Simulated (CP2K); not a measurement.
Consider tert-butanol at its PBE geometry (Å).

```xyz
15

C    -0.1690   -1.3807   -0.4320
C    -0.0987    0.0081    0.2143
C    -0.6002    1.0937   -0.7434
C     1.3208    0.3174    0.6866
O    -0.9039    0.0206    1.4293
H     0.4666   -1.4338   -1.3275
H     0.1671   -2.1473    0.2786
H    -1.1980   -1.6213   -0.7386
H    -0.5635    2.0746   -0.2513
H     0.0171    1.1362   -1.6520
H    -1.6381    0.8985   -1.0520
H     2.0163    0.3291   -0.1632
H     1.6584   -0.4387    1.4071
H     1.3502    1.2999    1.1758
H    -1.8251   -0.1563    1.1681
```

Method: CP2K XAS_TDP, all-electron GAPW, PBEh(45%), aug-cc-pVDZ, TDA, no relativity.

Q: Predict the bright core excitations at the C K edge.

Leading lines: C1 283.44 eV and C2 285.62 eV. The leading line of an atom is its first one with 35 % of the strongest within 2.5 eV of its lowest line over the strength cut. 

The first six lines of each atom with a strength over 0.0015:

```csv
atom,energy (eV),states,"strength, one atom"
"C1 (bonded to C and 3 H), 2 alike",283.44,1,0.0075
,284.20,1,0.0190
,284.42,1,0.0171
,284.74,1,0.0023
,285.05,1,0.0024
,285.22,1,0.0045
C2 (bonded to 3 C and O),285.62,1,0.0141
,286.17,1,0.0296
,286.71,1,0.0035
,286.79,1,0.0032
,287.13,1,0.0076
,287.21,1,0.0069
```

Lines are vertical, at one geometry, with no vibrational structure. Without a correction of the core level, line positions, and the gaps between valence and Rydberg lines, follow the share of exact exchange. At this level such K lines come out 3 to 6 eV under measured ones. Atoms with the same bonds but other surroundings in this conformer are left out. These values hold no scalar relativity, about 0.1 eV for C 1s. Rydberg lines, and the discretised continuum above threshold, depend on the basis and the box.

Run time: 2.1 min on 2 threads of Intel Xeon Platinum 8375C at 2.90GHz (Ice Lake), shared host (CP2K, core-level spectrum, PBEh(45%), all-electron, C4H10O, 15 atoms, basis aug-cc-pVDZ).

[Banner, clock and machine lines of the logs are left out without a mark of their own.]

[Logs are printed without paths, hosts, clocks, repeated set-up lines and the standing remarks that a program may print on its own settings, such as how far it seeks lower states.]

[Hosts, paths, dates, database ids (printed as entryN), source tags and the programs' standing remarks are cut or masked in the printed files.]
